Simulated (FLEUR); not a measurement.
**Magnetic state of YCo3B2 from several starts**

Aim: find out whether YCo3B2 carries moments, and which collinear order costs least.

Main program and level: FLEUR MaX-R8.1; PBEsol; all-electron FLAPW, Dirac cores, scalar-relativistic bands.

## Step 1: Starting point

Symmetry: P6/mmm, No. 191, hexagonal system. Conventional cell: a = 5.033 Å, b = 5.033 Å, c = 3.038 Å, α = 90.00°, β = 90.00°, γ = 120.00°. Nearest to Y lie 6 B at 2.91 Å and 12 Co at 2.94 Å and 2 Y at 3.04 Å. Nearest to Co lie 4 B at 2.10 Å and 4 Co at 2.52 Å and 4 Y at 2.94 Å. Nearest to B lie 6 Co at 2.10 Å and 3 B at 2.91 Å and 3 Y at 2.91 Å. Farther neighbours are not listed.

As a file:

```
Y Co B
1.0
     5.03300    0.00000    0.00000
    -2.51650    4.35871    0.00000
     0.00000    0.00000    3.03800
Y Co B
1 3 2
Cartesian
  0.0000 0.0000 0.0000
  2.5165 0.0000 1.5190
  1.2583 2.1794 1.5190
  -1.2583 2.1794 1.5190
  0.0000 2.9058 0.0000
  2.5165 1.4529 0.0000
```

The settings of this session are cheaper than careful work needs (see the inputs), so it shows what such settings give, not the properties of the crystal.

## Step 2: Start 1: ferro +++

The parallel start comes first: it shows whether parallel moments hold.

inpgen writes inp.xml from crystal.txt; cutoffs, mixing, functional, smearing and local orbitals are then set in the file. The k list default-1 (kpts.xml, not shown) is a Γ-centred 6×6×10 mesh; where the ranks do not divide the number of points, some are split in two of half the weight.

File inp.xml:

```
<?xml version="1.0" encoding="UTF-8" standalone="no"?>
<fleurInput fleurInputVersion="0.39">
   <comment>
      YCo3B2
   </comment>
   <calculationSetup>
      <cutoffs Kmax="3.0" Gmax="9.0" GmaxXC="9.0" numbands="0"/>
      <scfLoop itmax="90" minDistance="0.00002" maxIterBroyd="15" imix="Anderson" alpha="0.05" precondParam="0.0" spinf="2.0" sdNocoIR="T"/>
      <coreElectrons ctail="T" frcor="F" kcrel="1" coretail_lmax="0"/>
      <xcFunctional name="PBEs" relativisticCorrections="F"/>
      <magnetism jspins="2"/>
      <soc l_soc="F" theta="0.0" phi="0.0" spav="F"/>
      <expertModes spex="0" secvar="F"/>
      <geometryOptimization l_f="F" forcealpha="1.0" forcemix="BFGS" epsdisp="0.00001" epsforce="0.00001"/>
      <ldaU l_linMix="F" mixParam="0.05" spinf="1.0"/>
   </calculationSetup>
   <cell>
      <bzIntegration valenceElectrons="68.0" mode="hist" fermiSmearingEnergy="0.00293995">
         <kPointListSelection listName="default-1"/>
         <xi:include xmlns:xi="http://www.w3.org/2001/XInclude" href="kpts.xml"> </xi:include>
      </bzIntegration>
      <xi:include xmlns:xi="http://www.w3.org/2001/XInclude" href="sym.xml"> </xi:include>
      <bulkLattice scale="1.0">
         <bravaisMatrix>
            <row-1>    9.5109915850551090     0.0000000000188973     0.0000000000000000</row-1>
            <row-2>   -4.7554957925370029     8.2367603278356718     0.0000000000000000</row-2>
            <row-3>    0.0000000000000000     0.0000000000000000     5.7409879665347994</row-3>
         </bravaisMatrix>
      </bulkLattice>
   </cell>
   <atomSpecies>
      <species name="Yttrium (Y)" element="Y" atomicNumber="39">
         <mtSphere radius="2.8" gridPoints="925" logIncrement="0.014"/>
         <atomicCutoffs lmax="10" lnonsphr="8"/>
         <electronConfig flipSpins="F">
            <coreConfig>(1s1/2) (2s1/2) (2p1/2) (2p3/2) (3s1/2) (3p1/2) (3p3/2) (3d3/2) (3d5/2)</coreConfig>
            <valenceConfig>(4s1/2) (4p1/2) (4p3/2) (5s1/2) (4d3/2) (4d5/2)</valenceConfig>
            <stateOccupation state="(4d3/2)" spinUp="0.200000" spinDown="0.200000"/>
            <stateOccupation state="(4d5/2)" spinUp="0.300000" spinDown="0.300000"/>
         </electronConfig>
         <energyParameters s="5" p="5" d="4" f="4"/>
         <lo type="SCLO" l="0" n="4" eDeriv="0"/>
         <lo type="SCLO" l="1" n="4" eDeriv="0"/>
      </species>
      <species name="Cobalt (Co2.001" element="Co" atomicNumber="27">
         <mtSphere radius="2.32" gridPoints="767" logIncrement="0.016"/>
         <atomicCutoffs lmax="8" lnonsphr="6"/>
         <electronConfig flipSpins="F">
            <coreConfig>(1s1/2) (2s1/2) (2p1/2) (2p3/2)</coreConfig>
            <valenceConfig>(3s1/2) (3p1/2) (3p3/2) (4s1/2) (3d3/2) (3d5/2)</valenceConfig>
            <stateOccupation state="(3d3/2)" spinUp="1.5005" spinDown="1.2995"/>
            <stateOccupation state="(3d5/2)" spinUp="3.0" spinDown="1.2"/>
         </electronConfig>
         <energyParameters s="4" p="4" d="3" f="4"/>
         <lo type="SCLO" l="0" n="3" eDeriv="0"/>
         <lo type="SCLO" l="1" n="3" eDeriv="0"/>
      </species>
      <species name="Boron (B)" element="B" atomicNumber="5">
         <mtSphere radius="1.4" gridPoints="463" logIncrement="0.022"/>
         <atomicCutoffs lmax="6" lnonsphr="4"/>
         <electronConfig flipSpins="F">
            <coreConfig>(1s1/2)</coreConfig>
            <valenceConfig>(2s1/2) (2p1/2) (2p3/2)</valenceConfig>
            <stateOccupation state="(2p1/2)" spinUp="0.166667" spinDown="0.166667"/>
            <stateOccupation state="(2p3/2)" spinUp="0.333333" spinDown="0.333333"/>
         </electronConfig>
         <energyParameters s="2" p="2" d="3" f="4"/>
      </species>
   </atomSpecies>
   <atomGroups>
      <atomGroup species="Yttrium (Y)">
         <relPos label="                   1">.0000000000 .0000000000 .0000000000</relPos>
         <force calculate="T" relaxXYZ="TTT"/>
      </atomGroup>
      <atomGroup species="Cobalt (Co2.001">
         <relPos label="                   2">1.000/2.000 .0000000000 1.000/2.000</relPos>
         <relPos label="                   3">1.000/2.000 1.000/2.000 1.000/2.000</relPos>
         <relPos label="                   4">.0000000000 1.000/2.000 1.000/2.000</relPos>
         <force calculate="T" relaxXYZ="TTT"/>
      </atomGroup>
      <atomGroup species="Boron (B)">
         <relPos label="                   5">1.000/3.000 -1.000/3.000 .0000000000</relPos>
         <relPos label="                   6">-1.000/3.000 1.000/3.000 .0000000000</relPos>
         <force calculate="T" relaxXYZ="TTT"/>
      </atomGroup>
   </atomGroups>
   <output dos="F" band="F" slice="F">
      <bandDOS minEnergy="-.5*Htr" maxEnergy="0.5*Htr" sigma="0.015" storeEVData="T"/>
      <plotting iplot="0" polar="F">
         <plot TwoD="T" vec1="  1.0  0.0  0.0" vec2="  0.0  1.0  0.0" vec3="  0.0  0.0  1.0" zero="  0.0  0.0  0.0" file="plot"/>
      </plotting>
      <moessbauerParams electricFieldGradient="F" isomerShift="F" coreHyperfine="F" valenceHyperfine="F"/>
   </output>
</fleurInput>
```

File crystal.txt:

```
YCo3B2
&input film=F cartesian=F /
5.03299999997  0.00000000001  0.00000000000
-2.51649999999  4.35870585722  0.00000000000
0.00000000000  0.00000000000  3.03800000000
1.8897261246
1.0 1.0 1.0

6
39 0.00000000000  0.00000000000  0.00000000000
27 0.50000000000  0.00000000000  0.50000000000 : 2.001
27 0.50000000000  0.50000000000  0.50000000000 : 2.001
27 0.00000000000  0.50000000000  0.50000000000 : 2.001
5 0.33333333333  0.66666666667  0.00000000000
5 0.66666666667  0.33333333333  0.00000000000

&kpt div1=6 div2=6 div3=10 gamma=T /
```

On the command line:

```sh
$ OMP_NUM_THREADS=1 inpgen -f crystal.txt > inpgen.log  # inp.xml is then edited as shown
$ OMP_NUM_THREADS=1 mpirun -n 4 fleur_MPI > fleur.log
```

What it wrote:

```text
Welcome to FLEUR        (www.flapw.de)
      MaX-Release 8.1          (www.max-centre.eu)

 ========== k-point set info ==========
 Selected k-point list: default-1
 k-point list type: mesh
 0 x 0 x 0
 Number of k points: 44

 ------------Calculation Setup---------------------------
 Number of MPI-tasks      :            4
 Number of PE/node        :            4
 Number of OMP-threads    :            1
 k-points in parallel     :            4
 pe's per k-point         :            1
 No of k-point loops      :           11
 Eigenvalue solver        :       lapack
 Number of basis functions:          263
 Approximate size of matrices (H+S) per k-point:         0.001 GB
 --------------------------------------------------------
 [... lines of the core solver left out ...]
 Iteration:     1   Distance:      26.76706236 me/bohr^3
 [... lines of the core solver left out ...]
 Iteration:     2   Distance:      26.10514129 me/bohr^3
 [... lines of the core solver left out ...]
 Iteration:     3   Distance:      15.14261354 me/bohr^3
 [... lines of the core solver left out ...]
[... rest left out ...]

--- out.xml (last complete iteration) ---
<iteration numberForCurrentRun="   51" overallNumber="   51">
         [... left out ...]
         <bandgap value="0.0000000050" units="eV"/>
         <sumValenceSingleParticleEnergies value="-47.6154950388" units="Htr"/>
         <FermiEnergy value="0.3401265682" units="Htr"/>
         <valenceDensity>
            <mtCharges spin="1">
               <mtCharge atomType="1" total="4.7217609" s="1.1152245" p="3.0576000" d="0.5052172" f="0.0344217"/>
               <mtCharge atomType="2" total="8.1946472" s="1.2248403" p="3.2560665" d="3.6934544" f="0.0152470"/>
               <mtCharge atomType="3" total="0.4748981" s="0.2008362" p="0.2678301" d="0.0053421" f="0.0006880"/>
            </mtCharges>
            <mtCharges spin="2">
               <mtCharge atomType="1" total="4.7217609" s="1.1152245" p="3.0576000" d="0.5052172" f="0.0344217"/>
               <mtCharge atomType="2" total="8.1946472" s="1.2248403" p="3.2560665" d="3.6934544" f="0.0152470"/>
               <mtCharge atomType="3" total="0.4748981" s="0.2008362" p="0.2678301" d="0.0053421" f="0.0006880"/>
            </mtCharges>
            <spinDependentCharge spin="1" total="34.0000000" interstitial="3.7445013" mtSpheres="30.2554987"/>
            <spinDependentCharge spin="2" total="34.0000000" interstitial="3.7445013" mtSpheres="30.2554987"/>
            <totalCharge value="68.0000000000"/>
         </valenceDensity>
         [... left out ...]
         <allElectronCharges>
            <spinDependentCharge spin="1" total="65.0000000" interstitial="3.7455080" mtSpheres="61.2544920"/>
            <spinDependentCharge spin="2" total="65.0000000" interstitial="3.7455080" mtSpheres="61.2544920"/>
            <totalCharge value="129.9999999818"/>
         </allElectronCharges>
         <magneticMomentsInMTSpheres units="muBohr">
            <globalMagMoment atomType="1" vec="0.00000   0.00000   0.00000"/>
            <localMagMoment atomType="1" vec="0.00000   0.00000   0.00000"/>
            <globalMagMoment atomType="2" vec="0.00000   0.00000   0.00000"/>
            <localMagMoment atomType="2" vec="0.00000   0.00000   0.00000"/>
            <globalMagMoment atomType="3" vec="0.00000   0.00000   0.00000"/>
            <localMagMoment atomType="3" vec="0.00000   0.00000   0.00000"/>
         </magneticMomentsInMTSpheres>
         <moessbauerParams unitsHFF="kG" unitsIS="e/bohr^3" unitsEFG="Htr/bohr^2">
         </moessbauerParams>
         <totalEnergy value="    -7609.9853627664" units="Htr">
            <sumOfEigenvalues value="    -4423.5627778768">
               <coreElectrons value="-4375.9472828380"/>
               <valenceElectrons value="-47.6154950388"/>
            </sumOfEigenvalues>
            <densityCoulombPotentialIntegral value="-11819.5631686329"/>
            <densityEffectivePotentialIntegral value="-12200.9670599456"/>
            <chargeDenXCDenIntegral value="-290.9476872694"/>
            <FockExchangeEnergyValence value="0.0000000000"/>
            <FockExchangeEnergyCore value="0.0000000000"/>
            <atomTypeDependentContributions atomType="1">
               <electronNucleiInteractionDifferentMTs value="4077.6249633243"/>
               <MadelungTerm value="-17.0095537575"/>
            </atomTypeDependentContributions>
            <atomTypeDependentContributions atomType="2">
               <electronNucleiInteractionDifferentMTs value="5008.7928038785"/>
               <MadelungTerm value="-23.8834290544"/>
            </atomTypeDependentContributions>
            <atomTypeDependentContributions atomType="3">
               <electronNucleiInteractionDifferentMTs value="52.0819178790"/>
               <MadelungTerm value="-7.2677053558"/>
            </atomTypeDependentContributions>
            <tkbTimesEntropy value="0.0022167583"/>
            <freeEnergy value="-7609.9875795247"/>
            <extrapolationTo0K value="-7609.9864711456"/>
         </totalEnergy>
         <densityConvergence units="me/bohr^3">
            <chargeDensity spin="1" distance="0.0000027508"/>
            <chargeDensity spin="2" distance="0.0000027300"/>
            <overallChargeDensity distance="0.0000054801"/>
            <spinDensity distance="0.0000000874"/>
         </densityConvergence>
      </iteration>
```

It took 56 s on 4 MPI ranks of Intel Xeon Platinum 8488C (Sapphire Rapids), shared host; peak memory 0.33 GiB; 3.7 min of CPU time.

The spin moment in the muffin-tin sphere vanishes on all atoms.

Read from the output:

| Quantity | Value |
| --- | --- |
| free energy | -207078.3114 eV |
| program's band gap on this mesh (in a metal only a level spacing) | 5.00e-9 eV |
| final state | non-magnetic |

After 51 cycles the seed has died away: no moment is left.

## Step 3: Start 2: ferri ++-

Reversing part of the moments tests the sign of the couplings between them.

inp.xml, as its differences from that of step 2:

```diff
@@ -24,4 +24,4 @@
          <bravaisMatrix>
-            <row-1>    9.5109915850551090     0.0000000000188973     0.0000000000000000</row-1>
-            <row-2>   -4.7554957925370029     8.2367603278356718     0.0000000000000000</row-2>
+            <row-1>    9.5109915850740059     0.0000000000188973     0.0000000000000000</row-1>
+            <row-2>   -4.7554957925181052     8.2367603278167749     0.0000000000000000</row-2>
             <row-3>    0.0000000000000000     0.0000000000000000     5.7409879665347994</row-3>
@@ -57,2 +57,15 @@
       </species>
+      <species name="Cobalt (Co-2.001" element="Co" atomicNumber="27">
+         <mtSphere radius="2.32" gridPoints="767" logIncrement="0.016"/>
+         <atomicCutoffs lmax="8" lnonsphr="6"/>
+         <electronConfig flipSpins="F">
+            <coreConfig>(1s1/2) (2s1/2) (2p1/2) (2p3/2)</coreConfig>
+            <valenceConfig>(3s1/2) (3p1/2) (3p3/2) (4s1/2) (3d3/2) (3d5/2)</valenceConfig>
+            <stateOccupation state="(3d3/2)" spinUp="1.2995" spinDown="1.5005"/>
+            <stateOccupation state="(3d5/2)" spinUp="1.2" spinDown="3.0"/>
+         </electronConfig>
+         <energyParameters s="4" p="4" d="3" f="4"/>
+         <lo type="SCLO" l="0" n="3" eDeriv="0"/>
+         <lo type="SCLO" l="1" n="3" eDeriv="0"/>
+      </species>
       <species name="Boron (B)" element="B" atomicNumber="5">
@@ -77,2 +90,5 @@
          <relPos label="                   3">1.000/2.000 1.000/2.000 1.000/2.000</relPos>
+         <force calculate="T" relaxXYZ="TTT"/>
+      </atomGroup>
+      <atomGroup species="Cobalt (Co-2.001">
          <relPos label="                   4">.0000000000 1.000/2.000 1.000/2.000</relPos>
```

File crystal.txt:

```
YCo3B2
&input film=F cartesian=F /
5.03299999998  0.00000000001  0.00000000000
-2.51649999998  4.35870585721  0.00000000000
0.00000000000  0.00000000000  3.03800000000
1.8897261246
1.0 1.0 1.0

6
39 0.00000000000  0.00000000000  0.00000000000
27 0.50000000000  0.00000000000  0.50000000000 : 2.001
27 0.50000000000  0.50000000000  0.50000000000 : 2.001
27 0.00000000000  0.50000000000  0.50000000000 : -2.001
5 0.33333333330  0.66666666665  0.00000000000
5 0.66666666670  0.33333333335  0.00000000000

&kpt div1=6 div2=6 div3=10 gamma=T /
```

What it wrote:

```text
[banner, memory and clock lines left out]
Welcome to FLEUR        (www.flapw.de)
      MaX-Release 8.1          (www.max-centre.eu)

 ========== k-point set info ==========
 Selected k-point list: default-1
 k-point list type: mesh
 0 x 0 x 0
 Number of k points: 80

 ------------Calculation Setup---------------------------
 Number of PE/node        :            4
 Number of OMP-threads    :            1
 k-points in parallel     :            4
 pe's per k-point         :            1
 No of k-point loops      :           20
 Eigenvalue solver        :       lapack
 Number of basis functions:          263
 Approximate size of matrices (H+S) per k-point:         0.001 GB
 [... lines of the core solver left out ...]
 Iteration:     1   Distance:      26.29583232 me/bohr^3
 [... lines of the core solver left out ...]
 Iteration:     2   Distance:      25.39171072 me/bohr^3
 [... lines of the core solver left out ...]
 Iteration:     3   Distance:      15.19209188 me/bohr^3
 [... lines of the core solver left out ...]
[... rest left out ...]

--- out.xml (last complete iteration) ---
<iteration numberForCurrentRun="   56" overallNumber="   56">
         [... left out ...]
         <bandgap value="0.0000000066" units="eV"/>
         <sumValenceSingleParticleEnergies value="-47.6154933847" units="Htr"/>
         <FermiEnergy value="0.3401265937" units="Htr"/>
         <valenceDensity>
            <mtCharges spin="1">
               <mtCharge atomType="1" total="4.7217609" s="1.1152245" p="3.0576000" d="0.5052172" f="0.0344217"/>
               <mtCharge atomType="2" total="8.1946473" s="1.2248403" p="3.2560665" d="3.6934545" f="0.0152470"/>
               <mtCharge atomType="3" total="8.1946470" s="1.2248403" p="3.2560665" d="3.6934542" f="0.0152470"/>
               <mtCharge atomType="4" total="0.4748981" s="0.2008361" p="0.2678301" d="0.0053421" f="0.0006880"/>
            </mtCharges>
            <mtCharges spin="2">
               <mtCharge atomType="1" total="4.7217609" s="1.1152245" p="3.0576000" d="0.5052172" f="0.0344217"/>
               <mtCharge atomType="2" total="8.1946472" s="1.2248403" p="3.2560665" d="3.6934543" f="0.0152470"/>
               <mtCharge atomType="3" total="8.1946475" s="1.2248403" p="3.2560665" d="3.6934546" f="0.0152470"/>
               <mtCharge atomType="4" total="0.4748981" s="0.2008361" p="0.2678301" d="0.0053421" f="0.0006880"/>
            </mtCharges>
            <spinDependentCharge spin="1" total="34.0000000" interstitial="3.7445013" mtSpheres="30.2554987"/>
            <spinDependentCharge spin="2" total="34.0000000" interstitial="3.7445012" mtSpheres="30.2554988"/>
            <totalCharge value="68.0000000000"/>
         </valenceDensity>
         [... left out ...]
         <magneticMomentsInMTSpheres units="muBohr">
            <globalMagMoment atomType="1" vec="0.00000   0.00000   0.00000"/>
            <localMagMoment atomType="1" vec="0.00000   0.00000   0.00000"/>
            <globalMagMoment atomType="2" vec="0.00000   0.00000   0.00000"/>
            <localMagMoment atomType="2" vec="0.00000   0.00000   0.00000"/>
            <globalMagMoment atomType="3" vec="0.00000   0.00000   0.00000"/>
            <localMagMoment atomType="3" vec="0.00000   0.00000   0.00000"/>
            <globalMagMoment atomType="4" vec="0.00000   0.00000   0.00000"/>
            <localMagMoment atomType="4" vec="0.00000   0.00000   0.00000"/>
         </magneticMomentsInMTSpheres>
         [... left out ...]
         <totalEnergy value="    -7609.9853603978" units="Htr">
            <sumOfEigenvalues value="    -4423.5627737610">
               <coreElectrons value="-4375.9472803764"/>
               <valenceElectrons value="-47.6154933847"/>
            </sumOfEigenvalues>
            <densityCoulombPotentialIntegral value="-11819.5631445990"/>
            <densityEffectivePotentialIntegral value="-12200.9670355300"/>
            <chargeDenXCDenIntegral value="-290.9476869707"/>
            <FockExchangeEnergyValence value="0.0000000000"/>
            <FockExchangeEnergyCore value="0.0000000000"/>
         [... left out ...]
            <tkbTimesEntropy value="0.0022167582"/>
            <freeEnergy value="-7609.9875771559"/>
            <extrapolationTo0K value="-7609.9864687769"/>
         </totalEnergy>
         <densityConvergence units="me/bohr^3">
            <chargeDensity spin="1" distance="0.0000093031"/>
            <chargeDensity spin="2" distance="0.0000093427"/>
            <overallChargeDensity distance="0.0000181803"/>
            <spinDensity distance="0.0000041404"/>
         </densityConvergence>
      </iteration>
```

It took 1.8 min on 4 MPI ranks; peak memory 0.43 GiB; 7.2 min of CPU time.

The spin moment in the muffin-tin sphere vanishes on all atoms.

This step gave:

```
free energy                                                       : -207078.3113 eV
program's band gap on this mesh (in a metal only a level spacing) : 6.60e-9 eV
final state                                                       : non-magnetic
```

It ends in the same state without moments as the first start; the 0.021 meV a seeded atom between them is numerical noise.

[end of part 1 of 2]

[Logs and program files are shortened in this print: banners, set-up blocks, solver, clock and traceback lines can be left out without a mark of their own.]

[Logs are printed without paths, hosts, clocks, repeated set-up lines and the standing remarks that a program may print on its own settings, such as how far it seeks lower states.]

[Hosts, paths, dates, database ids (printed as entryN), source tags and the programs' standing remarks are cut or masked in the printed files.]

[Where a cell is said to come from a database of computed structures, the database is the Materials Project.]
